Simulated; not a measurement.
Rows from a G0W0 calculation on GeH (chair-type functionalised monolayer) (G0W0 on LDA, plane waves, PAW; PAW set soft_1; 6×6×1 mesh, 2018 empty bands, screening to 165 eV, PAW set soft_1 files), in eV. Spin-orbit coupling is left out.

```csv
row,k,band,start,Σx,Σc at the solution,Vxc
A,Γ,c2,-1.212,-3.311,-2.731,-6.432
B,Γ,v1,-4.968,-15.648,0.555,-14.535
C,Γ,c1,-3.722,-10.469,-3.614,-14.620
```

Give the quasiparticle energies and the shift of each level.

The quasiparticle equation reads E = start + Σx + Σc(E) − Vxc.

```csv
row,E (eV),shift (eV)
A,-0.822,+0.390
B,-5.526,−0.558
C,-3.185,+0.538
```

Limits: not at the basis limit; coarse mesh for a sheet; no spin-orbit coupling.

The run (G0W0, LDA, GeH, 4 atoms, k-mesh 6×6×1, cutoff 420 eV, 2018 empty bands, screening cutoff 165 eV, contour deformation) took 2.1 min on 1 × NVIDIA H100 80GB HBM3 (shared by up to 6 runs) with 2 threads of AMD EPYC 7R13 (Zen 3), shared host.

[Paths, hosts, dates, memory and timing lines, banners, echoed tables and standing remarks are left out of the program output.]

[Logs are printed without paths, hosts, clocks, repeated set-up lines and the standing remarks that a program may print on its own settings, such as how far it seeks lower states.]

[Runs of the session that timed out or met a known fault of the program may be left out.]

[Cells called generated may have been cut or substituted from an entry of the Crystallography Open Database or the Materials Project.]

[Hosts, paths, dates, database ids (printed as entryN), source tags and the programs' standing remarks are cut or masked in the printed files.]
